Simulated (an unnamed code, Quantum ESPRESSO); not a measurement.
# Computing U for Hf in Hf3AlO8 in the doped fluorite structure, part 3 of 3

Linear response gives U from how a shell's filling answers a small shift of its potential. The runs below do this for Hf3AlO8 in the doped fluorite structure.

functionals named at each step; plane waves, U on orthogonalised atomic orbitals unless named otherwise, collinear spin, no spin–orbit coupling.

So far, computed U (eV): step 4 (PBEsol, q = 0 alone, QE, GBRV, PBEsol+U(LR), Quantum ESPRESSO) 2.92; step 7 (PBEsol, q-mesh 2×2×2, with V, QE, GBRV, PBEsol+U+V(LR), Quantum ESPRESSO) 3.30; step 8 (PBEsol, q-mesh 2×2×2, from U = 3 eV, QE, GBRV, PBEsol+U(LR), Quantum ESPRESSO) 2.87; step 9 (PBEsol, q-mesh 2×2×2, atomic projectors, QE, GBRV, PBEsol+U(LR), Quantum ESPRESSO) 1.81.

### Step 10. PBEsol, q-mesh 2×2×2, isotropic strain to volume × 0.95, QE, GBRV

Level of this step: PBEsol with U on Hf d by linear response, ortho-atomic projectors, GBRV potentials (Quantum ESPRESSO).

A change of volume alters both the overlap and the screening, so U need not stay put. hp.x does this by perturbation theory on a saved ground state with a vanishing U. Its pw.x runs are not shown.

The cell differs from that of the last finished run.

File hp.in:

```
&inputhp
  prefix = 'pw'
  outdir = './tmp/'
  nq1 = 2, nq2 = 2, nq3 = 2
  conv_thr_chi = 1.0e-06
  iverbosity = 2
/
```

Started as:

```console
$ OMP_NUM_THREADS=1 mpirun -n 16 hp.x -nk 16 -in hp.in > hp.out
```

The program printed:

```text
[banner, memory and clock lines left out]
Program HP v.7.5 starts
[...]
Calculation of Hubbard parameters using the HP code based on DFPT
[...]
Exchange-correlation= PBESOL
[...]
unit-cell volume          =      791.4922 (a.u.)^3
     number of atoms/cell      =            12
[...]
Input Hubbard parameters (in eV):
[...]
The grid of q-points ( 2, 2, 2)  (  6 q-points ) :
[...]
CONVERGENCE HAS BEEN REACHED
[...]
q #   1 =  0.000000000   0.000000000   0.000000000
[...]
q #   2 =  0.000000000   0.000000000  -0.500000000
[...]
q #   3 =  0.000000000  -0.500000000  -0.500000000
[...]
q #   4 = -0.500000000   0.000000000   0.000000000
[...]
q #   5 = -0.500000000   0.000000000  -0.500000000
[...]
q #   6 = -0.500000000  -0.500000000  -0.500000000
[...]
Post-processing calculation of Hubbard parameters ...
[...]
```

Site by site:

| site | electrons | χ₀ (1/eV) | χ (1/eV) | U (eV) |
| --- | --- | --- | --- | --- |
| Hf (site 1 of hp.x) | 1.967 | -0.2433 | -0.1430 | 2.88 |
| Hf (site 2 of hp.x) | 1.967 | -0.2433 | -0.1430 | 2.88 |
| Hf (site 3 of hp.x) | 1.967 | -0.2433 | -0.1430 | 2.88 |

For Hf the on-site elements alone give 1/χ₀ − 1/χ = 2.88 eV, and the program reports 2.88 eV from the full matrices.

Hubbard_parameters.dat:

```text
=-------------------------------------------------------------------------------=

                                 Hubbard U parameters:

       site n.  type  label  spin  new_type  new_label  manifold  Hubbard U (eV)
         1        1   Hf       1      1         Hf         5d       2.8814
         2        1   Hf       1      1         Hf         5d       2.8814
         3        1   Hf       1      1         Hf         5d       2.8814

  =-------------------------------------------------------------------------------=

          chi0 matrix :
   -0.243332    0.001356    0.001356    0.000561    0.000070    0.001356    0.000561    0.001356
    0.000070    0.000048    0.000070    0.000070    0.000561    0.001356    0.001356    0.000048
    0.000070    0.001356    0.000048    0.001356    0.000070    0.000017    0.000070    0.000070

    0.001356   -0.243332    0.001356    0.000070    0.000561    0.001356    0.001356    0.000561
    0.001356    0.000070    0.000048    0.001356    0.001356    0.000561    0.000070    0.000070
    0.000048    0.000070    0.001356    0.000048    0.000070    0.000070    0.000017    0.000070

    0.001356    0.001356   -0.243332    0.001356    0.001356    0.000561    0.000070    0.001356
    0.000561    0.000070    0.001356    0.000048    0.001356    0.000070    0.000561    0.001356
    0.000070    0.000048    0.000070    0.000070    0.000048    0.000070    0.000070    0.000017

    0.000561    0.000070    0.001356   -0.243332    0.001356    0.001356    0.000048    0.000070
    0.000070    0.000561    0.001356    0.000070    0.000048    0.000070    0.001356    0.000561
    0.001356    0.001356    0.000017    0.000070    0.000070    0.000048    0.001356    0.000070

    0.000070    0.000561    0.001356    0.001356   -0.243332    0.001356    0.000070    0.000048
    0.001356    0.001356    0.000561    0.001356    0.000070    0.000048    0.000070    0.001356
    0.000561    0.000070    0.000070    0.000017    0.000070    0.001356    0.000048    0.000070

    0.001356    0.001356    0.000561    0.001356    0.001356   -0.243332    0.000070    0.001356
    0.000048    0.000070    0.001356    0.000561    0.001356    0.000070    0.000048    0.001356
    0.000070    0.000561    0.000070    0.000070    0.000017    0.000070    0.000070    0.000048

    0.000561    0.001356    0.000070    0.000048    0.000070    0.000070   -0.243332    0.001356
    0.001356    0.000561    0.000070    0.001356    0.000048    0.001356    0.000070    0.000017
    0.000070    0.000070    0.000561    0.001356    0.001356    0.000048    0.000070    0.001356

    0.001356    0.000561    0.001356    0.000070    0.000048    0.001356    0.001356   -0.243332
    0.001356    0.000070    0.000561    0.001356    0.001356    0.000048    0.000070    0.000070
    0.000017    0.000070    0.001356    0.000561    0.000070    0.000070    0.000048    0.000070

    0.000070    0.001356    0.000561    0.000070    0.001356    0.000048    0.001356    0.001356
   -0.243332    0.001356    0.001356    0.000561    0.000070    0.000070    0.000048    0.000070
    0.000070    0.000017    0.001356    0.000070    0.000561    0.001356    0.000070    0.000048

    0.000048    0.000070    0.000070    0.000561    0.001356    0.000070    0.000561    0.000070
    0.001356   -0.243332    0.001356    0.001356    0.000017    0.000070    0.000070    0.000048
    0.001356    0.000070    0.000048    0.000070    0.001356    0.000561    0.001356    0.001356

    0.000070    0.000048    0.001356    0.001356    0.000561    0.001356    0.000070    0.000561
    0.001356    0.001356   -0.243332    0.001356    0.000070    0.000017    0.000070    0.001356
    0.000048    0.000070    0.000070    0.000048    0.000070    0.001356    0.000561    0.000070

    0.000070    0.001356    0.000048    0.000070    0.001356    0.000561    0.001356    0.001356
    0.000561    0.001356    0.001356   -0.243332    0.000070    0.000070    0.000017    0.000070
    0.000070    0.000048    0.001356    0.000070    0.000048    0.001356    0.000070    0.000561

    0.000561    0.001356    0.001356    0.000048    0.000070    0.001356    0.000048    0.001356
    0.000070    0.000017    0.000070    0.000070   -0.243332    0.001356    0.001356    0.000561
    0.000070    0.001356    0.000561    0.001356    0.000070    0.000048    0.000070    0.000070

    0.001356    0.000561    0.000070    0.000070    0.000048    0.000070    0.001356    0.000048
    0.000070    0.000070    0.000017    0.000070    0.001356   -0.243332    0.001356    0.000070
    0.000561    0.001356    0.001356    0.000561    0.001356    0.000070    0.000048    0.001356

    0.001356    0.000070    0.000561    0.001356    0.000070    0.000048    0.000070    0.000070
    0.000048    0.000070    0.000070    0.000017    0.001356    0.001356   -0.243332    0.001356
```

U on Hf is 2.88 eV. No earlier run differs from this one in a single respect, so no shift is read off.

Spin is switched off in this run, so a non-magnetic state is imposed, not found.

### Step 11. Comparison

| run | k-mesh | state of the response | U(Hf) (eV) |
| --- | --- | --- | --- |
| PBEsol, q = 0 alone, QE, GBRV | 4×4×4 | spin switched off | 2.92 |
| PBEsol, q-mesh 2×2×2, with V, QE, GBRV | 4×4×4 | spin switched off | 3.30 |
| PBEsol, q-mesh 2×2×2, from U = 3 eV, QE, GBRV | 4×4×4 | spin switched off | 2.87 |
| PBEsol, q-mesh 2×2×2, atomic projectors, QE, GBRV | 4×4×4 | spin switched off | 1.81 |
| PBEsol, q-mesh 2×2×2, isotropic strain to volume × 0.95, QE, GBRV | 4×4×4 | spin switched off | 2.88 |

### Step 12. Summary of results

```json
{
 "V to the nearest ligands (q-mesh 2×2×2)": "0.79 eV",
 "range of U(Hf) over these recipes": "1.81 to 3.30 eV"
}
```

What this shows: Linear response puts U for Hf in Hf3AlO8 in the doped fluorite structure at 2.9 eV (PBEsol, q = 0 alone, QE, GBRV), and the recipes tried spread from 1.8 to 3.3 eV. With q = 0 alone hp.x shifts all images of a site together, so that value is not converged; nor was the finest mesh tested against a denser one. As a rule V settles more slowly with the mesh of wavevectors than U does. The magnetic states on which the responses were measured: spin switched off; 2 starts finished among the 2 run to choose the order. Where spin is off, a magnetic state at the computed U was not tried and could lie lower. The cell was built from a prototype and relaxed; a distortion that needs a larger cell, or another structure that the compound may prefer, is not captured.

[Logs and program files are shortened in this print: banners, set-up blocks, solver, clock and traceback lines can be left out without a mark of their own.]

[Logs are printed without paths, hosts, clocks, repeated set-up lines and the standing remarks that a program may print on its own settings, such as how far it seeks lower states.]

[Hosts, paths, dates, database ids (printed as entryN), source tags and the programs' standing remarks are cut or masked in the printed files.]

[Where a cell is said to come from a database of computed structures, the database is the Materials Project.]
